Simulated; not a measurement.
# Calculated records

```cif
data_cd2cos2cl2
_symmetry_space_group_name_H-M 'I4/mmm'
_symmetry_Int_Tables_number 139
_cell_length_a 4.7144
_cell_length_b 4.7144
_cell_length_c 13.3627
_cell_angle_alpha 90.000
_cell_angle_beta 90.000
_cell_angle_gamma 90.000
_cell_volume 297.00
loop_
_atom_site_label
_atom_site_type_symbol
_atom_site_symmetry_multiplicity
_atom_site_Wyckoff_symbol
_atom_site_fract_x
_atom_site_fract_y
_atom_site_fract_z
_atom_site_occupancy
Cd1 Cd 4 e 0.50000 0.50000 0.11692 1
Co1 Co 2 a 0.00000 0.00000 0.00000 1
Cl1 Cl 4 e 0.00000 0.00000 0.19936 1
S1 S 4 c 0.00000 0.50000 0.00000 1
_calc_subject 'Cd2CoS2Cl2, from a guessed structure to a relaxed one'
_calc_method 'DFT, PBE, plane-wave PAW, files of the set soft_1, scalar-relativistic, ferromagnetic start, cell and ions relaxed at zero pressure; PAW set soft_1 (and 1 further level or step)'
_calc_program 'unnamed code'
_calc_settings_of_one_run 'cutoff 420 eV, 9×9×9 k-mesh, Fermi-Dirac occupations, smearing width 0.05 eV, collinear spin, PAW set soft 1, starting moments 0 0 2 0 0 0 0 μB'
_calc_cost '2 runs, 5.2 min in all on 4 threads of Arm Neoverse V2, shared host (the runs of this entry)'
_calc_notes 'The run is spin-polarised, with a total moment of 2.17 μB a cell (absolute 2.27). Bands cross the Fermi level, so it is a metal or semimetal at this level.'
_calc_space_group_relaxed 'I4/mmm'
_calc_conventional_cell 'a = 4.714, b = 4.714, c = 13.363 Å; α = 90.0°, β = 90.0°, γ = 90.0°'
_calc_volume_per_atom '21.21 Å³ (guess 20.26)'
_calc_total_moment '2.17 μB in the cell of 7 atoms'
```

[Logs are printed without paths, hosts, clocks, repeated set-up lines and the standing remarks that a program may print on its own settings, such as how far it seeks lower states.]

[Hosts, paths, dates, database ids (printed as entryN), source tags and the programs' standing remarks are cut or masked in the printed files.]
